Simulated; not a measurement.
# I(V) of Cr(100) / 2 layers MgO / Al(100), part 2 of 2

How much leaks through the barrier in Cr(100) / 2 layers MgO / Al(100)?

unnamed code; plane-wave DFT, PBE+D3(BJ), PAW files; relaxation of a short slab with its lowest layers held; PAW set soft_1 (the session's first sound run).

So far. Step 2 (Relaxing the junction's middle): The largest force component on a free atom ends at 0.017 eV/Å, under the tolerance of 0.03, after 12 steps.

### Step 3. Current against voltage

Bulk layers are now laid under and over the relaxed middle, so that the leads repeat exactly. The density is solved on a 7×7 mesh with one point along the slab's normal, since vacuum closes the cell; the transmission takes a finer 20×20 mesh, because tunnelling weighs small parts of the zone. The current is taken at 300 K, and the energy step of 0.036 eV resolves that Fermi function; the density is filled with the wider smearing of 0.1 eV, which the coarser mesh needs. The outer part of each lead acts as a reservoir. Both signs of the bias are run because the two electrodes differ.

This step: plane-wave DFT, PBE, PAW files; density and current solved under bias between two reservoirs (Landauer), middle relaxed in a short slab, bulk layers laid on; PAW set soft_1.

System of this step: Cr(100) / 2 layers MgO / Al(100). The cell holds 32 atoms: 16 Cr, 2 O, 2 Mg and 12 Al. Cell: a = 2.884 Å, b = 2.884 Å, c = 64.541 Å, α = 90.0°, β = 90.0°, γ = 90.0°. It derives from MgO and Al and Cr. Regions: left lead, 16 atoms (16 Cr); barrier, 4 atoms (2 O and 2 Mg); right lead, 12 atoms (12 Al). Vacuum lies along c.

Contents of input.yaml:

```yaml
crystal:
  lattice:
    - [2.8839, 0.0, 0.0]
    - [0.0, 2.8839, 0.0]
    - [0.0, 0.0, 64.541375934]
  atoms:
    - { symbol: Cr, position: [0.5, 0.5, 0.1084575576] }
    - { symbol: Cr, position: [0.0, 0.0, 0.1307990398] }
    - { symbol: Cr, position: [0.5, 0.5, 0.153140522] }
    - { symbol: Cr, position: [0.0, 0.0, 0.1754820042] }
    - { symbol: Cr, position: [0.5, 0.5, 0.1978234863] }
    - { symbol: Cr, position: [0.0, 0.0, 0.2201649685] }
    - { symbol: Cr, position: [0.5, 0.5, 0.2425064507] }
    - { symbol: Cr, position: [0.0, 0.0, 0.2648479329] }
    - { symbol: Cr, position: [0.5, 0.5, 0.287189415] }
    - { symbol: Cr, position: [0.0, 0.0, 0.3095308972] }
    - { symbol: Cr, position: [0.5, 0.5, 0.3318723794] }
    - { symbol: Cr, position: [0.0, 0.0, 0.3542138616] }
    - { symbol: Cr, position: [0.5, 0.5, 0.3765553437] }
    - { symbol: Cr, position: [0.0, 0.0, 0.3988968259] }
    - { symbol: Cr, position: [0.5, 0.5, 0.4217778797] }
    - { symbol: Cr, position: [0.0, 0.0, 0.440842291] }
    - { symbol: O, position: [0.0, 0.0, 0.4715238282] }
    - { symbol: Mg, position: [0.5, 0.5, 0.4736277781] }
    - { symbol: O, position: [0.5, 0.5, 0.5054051913] }
    - { symbol: Mg, position: [0.0, 0.0, 0.5099945478] }
    - { symbol: Al, position: [0.5, 0.5, 0.5515438036] }
    - { symbol: Al, position: [0.0, 0.0, 0.5826173035] }
    - { symbol: Al, position: [0.5, 0.5, 0.6135098174] }
    - { symbol: Al, position: [0.0, 0.0, 0.6444023313] }
    - { symbol: Al, position: [0.5, 0.5, 0.6752948452] }
    - { symbol: Al, position: [0.0, 0.0, 0.706187359] }
    - { symbol: Al, position: [0.5, 0.5, 0.7370798729] }
    - { symbol: Al, position: [0.0, 0.0, 0.7679723868] }
    - { symbol: Al, position: [0.5, 0.5, 0.7988649007] }
    - { symbol: Al, position: [0.0, 0.0, 0.8297574146] }
    - { symbol: Al, position: [0.5, 0.5, 0.8606499285] }
    - { symbol: Al, position: [0.0, 0.0, 0.8915424424] }
kpoints:
  mp_grid: { grid: [7, 7, 1] }
hamiltonian:
  xc: pbe
  pseudopotentials: { kind: paw, paw: { folder: soft_1 } }
scf:
  occupations: { method: fermi_dirac, width: 0.1 }
  max_iter: 80
output:
  current_voltage:
    leads: [[5, 7], [26, 28]]
    bias: [0.5, -0.5, 1.0, -1.0]
    kmesh: [20, 20]
    de: 0.036
    electrode_ends: [15, 20]
  write_potential: true
  write_density: true
  volumetric_format: npy
  elf: true
```

Run with:

```console
> dft run input.yaml --threads 4 --pin off --max-ram 15360MiB --backend cpu --events-out ev --progress --plain --runs-dir out
```

Numbers of over 12 decimals in the logs are rounded to 6 here.

The log of the run:

```text
[...]
Crystal: 32 atoms, lattice volume = 536.783 Å³
Basis set: ecut = 420 eV, 10459 PW (Γ)
Bands: 178, of which v1, the nominal top of the filled ones, is band 146 counted from 1 (145 counted from 0)
Symmetry: 8 space group operations
[...]
k-points: 10 of 49
[...]
SCF iter   1: F=—  HF=-65512.189018 eV  |F-HF|=—  |Δ(HF+E_count)|=         —  Δρ=1.71e-1  dr2=7.68e2  ethr=3.10e-3  ⟨swp⟩=7.5  Hψ=8529  notcnv=0
[...]
SCF iter  18: F=-65477.796636 eV  HF=-65477.796636 eV  |F-HF|=6.82e-8  |Δ(HF+E_count)|=   3.28e-8  Δρ=1.26e-6  dr2=7.46e-8  ethr=3.42e-11  ⟨swp⟩=13.1  Hψ=6343  notcnv=0
SCF 1 converged in 18 iterations: F = -65477.796636 eV  dr2 = 7.46e-8
[...]
bias +0 V, iteration  1: dr2 1.17e-1 eV, mean Fermi level 9.5698 eV
bias +0 V, iteration  2: dr2 6.51e-3 eV, mean Fermi level 9.5682 eV
bias +0 V, iteration  3: dr2 3.67e-3 eV, mean Fermi level 9.5661 eV
bias +0 V, iteration  4: dr2 6.74e-4 eV, mean Fermi level 9.5662 eV
bias +0 V, iteration  5: dr2 2.75e-5 eV, mean Fermi level 9.5661 eV
bias +0 V, iteration  6: dr2 6.21e-6 eV, mean Fermi level 9.5661 eV
bias +0 V, iteration  7: dr2 8.02e-7 eV, mean Fermi level 9.5661 eV
bias +0 V, iteration  8: dr2 1.47e-7 eV, mean Fermi level 9.5661 eV
bias +0 V, iteration  9: dr2 1.60e-8 eV, mean Fermi level 9.5662 eV
bias +0.5 V, iteration  1: dr2 2.08e2 eV, mean Fermi level 9.4091 eV
bias +0.5 V, iteration  2: dr2 6.45e1 eV, mean Fermi level 9.4821 eV
bias +0.5 V, iteration  3: dr2 4.48e-2 eV, mean Fermi level 9.5635 eV
bias +0.5 V, iteration  4: dr2 2.54e-2 eV, mean Fermi level 9.5652 eV
bias +0.5 V, iteration  5: dr2 4.04e-3 eV, mean Fermi level 9.5645 eV
bias +0.5 V, iteration  6: dr2 3.55e-3 eV, mean Fermi level 9.5650 eV
bias +0.5 V, iteration  7: dr2 4.82e-4 eV, mean Fermi level 9.5655 eV
bias +0.5 V, iteration  8: dr2 1.53e-4 eV, mean Fermi level 9.5657 eV
bias +0.5 V, iteration  9: dr2 1.59e-5 eV, mean Fermi level 9.5659 eV
bias +0.5 V, iteration 10: dr2 7.84e-6 eV, mean Fermi level 9.5660 eV
bias +0.5 V, iteration 11: dr2 2.13e-6 eV, mean Fermi level 9.5660 eV
bias +0.5 V, iteration 12: dr2 5.13e-7 eV, mean Fermi level 9.5660 eV
bias +0.5 V, iteration 13: dr2 1.40e-7 eV, mean Fermi level 9.5660 eV
bias +0.5 V, iteration 14: dr2 2.08e-8 eV, mean Fermi level 9.5660 eV
bias -0.5 V, iteration  1: dr2 7.82e-2 eV, mean Fermi level 9.5670 eV
bias -0.5 V, iteration  2: dr2 6.00e-3 eV, mean Fermi level 9.5650 eV
bias -0.5 V, iteration  3: dr2 1.71e-3 eV, mean Fermi level 9.5649 eV
bias -0.5 V, iteration  4: dr2 6.47e-4 eV, mean Fermi level 9.5649 eV
bias -0.5 V, iteration  5: dr2 1.46e-4 eV, mean Fermi level 9.5649 eV
bias -0.5 V, iteration  6: dr2 2.56e-5 eV, mean Fermi level 9.5649 eV
bias -0.5 V, iteration  7: dr2 2.45e-6 eV, mean Fermi level 9.5649 eV
bias -0.5 V, iteration  8: dr2 8.22e-8 eV, mean Fermi level 9.5649 eV
bias +1 V, iteration  1: dr2 5.61e-2 eV, mean Fermi level 9.5661 eV
bias +1 V, iteration  2: dr2 1.27e-2 eV, mean Fermi level 9.5691 eV
bias +1 V, iteration  3: dr2 7.19e-3 eV, mean Fermi level 9.5693 eV
bias +1 V, iteration  4: dr2 8.95e-4 eV, mean Fermi level 9.5692 eV
bias +1 V, iteration  5: dr2 4.82e-5 eV, mean Fermi level 9.5692 eV
bias +1 V, iteration  6: dr2 1.76e-5 eV, mean Fermi level 9.5693 eV
bias +1 V, iteration  7: dr2 8.68e-6 eV, mean Fermi level 9.5693 eV
bias +1 V, iteration  8: dr2 2.07e-6 eV, mean Fermi level 9.5693 eV
bias +1 V, iteration  9: dr2 3.74e-7 eV, mean Fermi level 9.5694 eV
bias +1 V, iteration 10: dr2 2.95e-8 eV, mean Fermi level 9.5694 eV
bias -1 V, iteration  1: dr2 8.87e-2 eV, mean Fermi level 9.5645 eV
bias -1 V, iteration  2: dr2 1.37e-2 eV, mean Fermi level 9.5630 eV
bias -1 V, iteration  3: dr2 7.86e-3 eV, mean Fermi level 9.5630 eV
bias -1 V, iteration  4: dr2 1.89e-3 eV, mean Fermi level 9.5636 eV
bias -1 V, iteration  5: dr2 5.13e-4 eV, mean Fermi level 9.5637 eV
bias -1 V, iteration  6: dr2 7.36e-5 eV, mean Fermi level 9.5639 eV
bias -1 V, iteration  7: dr2 2.88e-5 eV, mean Fermi level 9.5640 eV
bias -1 V, iteration  8: dr2 1.43e-6 eV, mean Fermi level 9.5641 eV
bias -1 V, iteration  9: dr2 1.85e-7 eV, mean Fermi level 9.5641 eV
bias -1 V, iteration 10: dr2 6.87e-8 eV, mean Fermi level 9.5641 eV
transmission: 247 of 2442 steps passed
transmission: 490 of 2442 steps passed
[...]
transmission: 2442 of 2442 steps passed
[...]
SCF converged after 18 iterations
Free energy (F): -65477.796636 eV
[...]
Internal energy: -65477.061430 eV  (E = F + TS)
E sigma→0 (E₀):  -65477.429033 eV
Entropy (-TS):   -0.735206 eV (-22.975 meV/atom)
Fermi energy:    9.572347 eV
[...]
--- Band table (eV; the first three rows and the last of 10) ---
  k-point 0: bands = [... 142 lower, 9.3969, 9.4689, 9.4689, 9.5555, 9.6756, 9.7583, 9.7583, 9.8493, ... 28 higher]
  k-point 1: bands = [... 142 lower, 9.6582, 9.6727, 9.7063, 9.7411, 9.8116, 9.8546, 9.9837, 10.0306, ... 28 higher]
  k-point 2: bands = [... 142 lower, 9.2042, 9.2772, 9.2918, 9.3563, 9.6053, 9.6943, 9.7108, 9.9094, ... 28 higher]
  k-point 9: bands = [... 142 lower, 9.3540, 9.3618, 9.3838, 9.4781, 9.6922, 9.8555, 10.0273, 10.0435, ... 28 higher]
--- Current–voltage curve ---
  leads      : [5, 7] from 7.00 to 25.75 and [26, 28] from 37.60 to 57.54 Å, reservoirs outside 18.93 and 44.85
  electrodes : end at 28.45 and 35.60 Å
  density    : 241 bands, filled at a thermal energy of 1.000e-1 eV; current at 300 K
  bias (V)   current (A)   every other point   every other energy   edges, levels   drop (V)   electrons moved   misfit (meV)   iterations
        +0      0.0000e0            0.0000e0             0.0000e0        0.0000e0     +0.000            0.00e0           33.6   9
      +0.5     3.8173e-7           2.9477e-7            3.8451e-7       1.0970e-9     +0.488           5.15e-3           32.9   14
      -0.5    -2.1927e-7          -2.3088e-7           -2.1860e-7       4.8209e-9     -0.495          -5.33e-3           33.9   8
        +1     5.8540e-7           5.2431e-7            5.8880e-7       1.1899e-9     +0.985           1.05e-2           34.7   10
        -1    -4.3311e-7          -4.3902e-7           -4.3127e-7       3.1594e-9     -0.991          -1.08e-2           34.4   10
  At 0 V the conductance is 4.7540e-7 S, 5.7160e12 S/m².
```

Wall time 27 min (4 threads of Arm Neoverse V1, shared host); peak memory 3.5 GiB.

Numbers from this step:

```
free energy                               : -65477.7966 eV
energy at zero smearing                   : -65477.4290 eV
Fermi energy                              : 9.572 eV
conductance at 0 V                        : 5.72e12 S/m²
conductance at 0 V per cell               : 0.006136 G₀
current at 0.5 V                          : 3.82e-7 A
voltage drop at 0.5 V                     : 0.4878 V
current at -0.5 V                         : -2.19e-7 A
voltage drop at -0.5 V                    : -0.4953 V
current at 1 V                            : 5.85e-7 A
voltage drop at 1 V                       : 0.9849 V
current at -1 V                           : -4.33e-7 A
voltage drop at -1 V                      : -0.9912 V
cell area                                 : 8.317 Å²
I/V at the lowest positive bias, per cell : 0.009853 G₀
```

Cell area 8.317 Å². Current through one cell, I against bias:

```csv
bias (V),"current through one cell, I (μA)"
-1.000,-0.433
-0.500,-0.219
0.000,0
0.500,0.382
1.000,0.585
```

Curves for up to five of the biases; the window between the two Fermi levels is ±V/2. Transmission per spin, zone mean against energy, zero at the mean Fermi level; read off at these points:

```
energy (eV)      0 V    0.5 V   -0.5 V      1 V     -1 V
     -0.792        -        -        -  0.00874   0.0131
     -0.720        -        -        -   0.0103   0.0230
     -0.648        -        -        -  0.00858   0.0181
     -0.612        -        -        -  0.00814   0.0308
     -0.540        -  0.00726   0.0138  0.00601  0.00671
     -0.468        -  0.00792   0.0262  0.00959  0.00694
     -0.396        -  0.00871   0.0158  0.00573  0.00630
     -0.360        -  0.00868   0.0121  0.00598  0.00808
     -0.288   0.0154  0.00736  0.00682  0.00544  0.00585
     -0.216   0.0200  0.00849   0.0120  0.00556  0.00435
     -0.180   0.0226  0.00657  0.00844  0.00584  0.00426
     -0.144   0.0145  0.00843  0.00584  0.00667   0.0127
     -0.108  0.00986   0.0117  0.00614  0.00613  0.00888
     -0.036  0.00609   0.0109  0.00553  0.00692  0.00400
      0.000  0.00897   0.0102  0.00415  0.00735  0.00437
      0.036  0.00485   0.0107  0.00415  0.00779  0.00428
      0.108  0.00525   0.0210  0.00452  0.00940  0.00380
      0.144  0.00618  0.00703  0.00447   0.0101  0.00374
      0.216  0.00595  0.00544  0.00416   0.0140  0.00871
      0.288  0.00454  0.00634  0.00411  0.00780  0.00452
      0.360        -  0.00586  0.00598   0.0255  0.00513
      0.396        -  0.00505  0.00349  0.00379  0.00528
      0.468        -  0.00460  0.00379  0.00309  0.00573
      0.540        -  0.00315  0.00378  0.00357  0.00569
      0.612        -        -        -  0.00382  0.00917
      0.648        -        -        -  0.00384  0.00923
      0.720        -        -        -  0.00406  0.00683
      0.792        -        -        -  0.00449  0.00724
```

The open channels of the leads at 0 V, zone mean by energy, zero at the Fermi level:

```csv
energy (eV),channels left,channels right
-0.288,1.22,1.54
-0.252,1.24,1.58
-0.216,1.25,1.54
-0.180,1.24,1.60
-0.144,1.25,1.61
-0.108,1.29,1.62
-0.072,1.30,1.63
-0.036,1.31,1.65
0.000,1.34,1.69
0.036,1.34,1.65
0.072,1.34,1.65
0.108,1.34,1.69
0.144,1.50,1.68
0.180,1.45,1.70
0.216,1.49,1.71
0.252,1.56,1.67
0.288,1.57,1.68
```

The Hartree potential energy less that at 0 V, planar mean by z:

```csv
z (Å),0.5 V (eV),-0.5 V (eV),1 V (eV),-1 V (eV)
0,0.00632,-0.0121,0.00945,-0.0230
5,0.240,-0.243,0.484,-0.485
10,0.250,-0.251,0.503,-0.503
15,0.248,-0.250,0.501,-0.499
20,0.247,-0.248,0.499,-0.497
25,0.246,-0.250,0.499,-0.501
30,0.171,-0.177,0.351,-0.359
35,-0.243,0.255,-0.501,0.509
40,-0.245,0.247,-0.492,0.496
45,-0.239,0.247,-0.483,0.494
50,-0.248,0.248,-0.496,0.497
55,-0.247,0.248,-0.491,0.497
60,-0.210,0.207,-0.428,0.415
```

Electrostatic potential energy in the ca plane at fractional y = 0.000, with atoms of Cr and O and Mg and Al within 0.2 Å of it. With pseudopotentials it is smooth inside the atoms' cores, unlike the true potential.

Ten even steps from '0' (-32 eV) to '9' (12 eV), each cell a mean:
```
26984132374004997000279999998679857999986798
48997323688558998523689999999766568999997665
89999877899999999888899999999987789999999877
99999999999999999999999999999999999999999999
99999988999999999988999999999988899999999888
68998545799889998756799999999866679999998666
27985222486226997200489999998667758999986677
15883242373003986000279999998679957999986799
```
Columns run along c (16.0 Å, from fractional 0.41 to 0.65 of the cell; values clipped at the 3rd and 97th percentile), rows up along a (2.9 Å). Atoms in or near the plane, at fractional coordinates: Cr at (0.44, 0.00), O at (0.47, 0.00), Mg at (0.51, 0.00), Al at (0.58, 0.00), Al at (0.64, 0.00).

Valence density in the ca plane at fractional y = 0.000, with atoms of Cr and O and Mg and Al within 0.2 Å of it. It is the smooth field of the valence electrons, not physical close to the nuclei.

Values in e/Å³, 5 rows by 16 columns, each cell a mean:
```
 1  1  8  1  3  0  6  2  0  0  0  0  0  0  0  0
 0  0  1  0  0  0  0  0  0  0  0  0  0  0  0  0
 0  0  0  0  0  0  0  0  0  0  0  0  0  0  0  0
 0  0  1  0  1  0  0  0  0  0  0  0  0  0  0  0
 2  2 12  1  5  0 10  4  0  0  0  0  0  0  0  0
```
Columns run along c (16.0 Å, from fractional 0.41 to 0.65 of the cell), rows up along a (2.9 Å). Atoms in or near the plane, at fractional coordinates: Cr at (0.44, 0.00), O at (0.47, 0.00), Mg at (0.51, 0.00), Al at (0.58, 0.00), Al at (0.64, 0.00).

ELF in the ca plane at fractional y = 0.000, with atoms of Cr and O and Mg and Al within 0.2 Å of it. It is the smooth field of the valence electrons, not physical close to the nuclei.

Ten even steps from '0' (0.03) to '9' (0.89), each cell a mean:
```
41378622313786233168832876872022220133223451
53233323532342244234311689851001100244444565
54311234543111345421111355410000000256666667
45543454455434444544321011000000000257776666
44422344444223444432211123200000000257776666
53212124532221245322211578730000000245555566
42256513422664233246622788861013310133333453
31389722313897222279842854882021130132222440
```
Columns run along c (16.0 Å, from fractional 0.33 to 0.58 of the cell), rows up along a (2.9 Å). Atoms in or near the plane, at fractional coordinates: Cr at (0.35, 0.00), Cr at (0.40, 0.00), Cr at (0.44, 0.00), O at (0.47, 0.00), Mg at (0.51, 0.00).

The biased cycles converged, and the potential of a lead differs from one period to the next by at most 35 meV, within some hundredths of an eV as wanted.

By hand: at 1 V the transmission averages 0.00778 per spin between −V/2 and V/2, so I ≈ G0 T V = 7.748×10⁻⁵ S × 0.00778 × 1 V = 6.0e-7 A, against 5.9e-7 A from the program's sum.

### Step 4. Slope of the curve

This step: plane-wave DFT, PBE, PAW files; density and current solved under bias between two reservoirs (Landauer), differences of the sweep; PAW set soft_1.

The dI/dV by differences by bias:

| bias (V) | dI/dV by differences (G0 a cell) |
| --- | --- |
| -0.750 | 0.00552 |
| -0.250 | 0.00566 |
| 0.250 | 0.00985 |
| 0.750 | 0.00526 |

Rectification, by row:

```
|V| (V)  I(+V) / |I(-V)|
    0.5            1.741
      1            1.352
```

### Step 5. What came out

```yaml
conductance_at_0_v: 5.7e12 S/m²
current_density_at_minus_1_v: -5.21e12 A/m²
current_density_at_minus_0p5_v: -2.64e12 A/m²
current_density_at_0p5_v: 4.59e12 A/m²
current_density_at_1_v: 7.04e12 A/m²
voltage_drop_at_1_v: 0.985 V
```

In words: The junction passes 7.0e12 A/m² at 1 V and has a conductance of 5.7e12 S/m² at 0 V. With 0.0061 G0 per surface cell the junction is in the tunnelling regime. 98.5 % of the bias falls between the cuts in the two leads at 1 V, the rest at the reservoirs. From 0.5 to 1 V in size, I/V changes by a factor of 0.77 on the positive branch (sublinear) and 0.99 on the negative one (near linear). The conductance at 0 V is 0.62 times I/V at 0.5 V: the 0 V transmission averaged over the window of ±0.25 eV, 0.0092, gives about that, though the curve under bias need not be the same point by point. At ±1 V the current is 1.4 times larger when the lower lead has the higher Fermi level, and the half mesh gives the same sense (1.2). On every other k-point the current differs by up to 23 % (at 0.5 V), so the mesh isn't converged. A semilocal functional makes the barrier's gap too small, which is expected to leave the current too high. The runs have no spin polarisation, although Cr can order magnetically, which would change the channels. The MgO is strained by -3.2 % in plane. Al(100) is stretched by 0.75 % in plane to fit Cr(100), at its own atomic volume.

[Logs are printed without paths, hosts, clocks, repeated set-up lines and the standing remarks that a program may print on its own settings, such as how far it seeks lower states.]

[Hosts, paths, dates, database ids (printed as entryN), source tags and the programs' standing remarks are cut or masked in the printed files.]
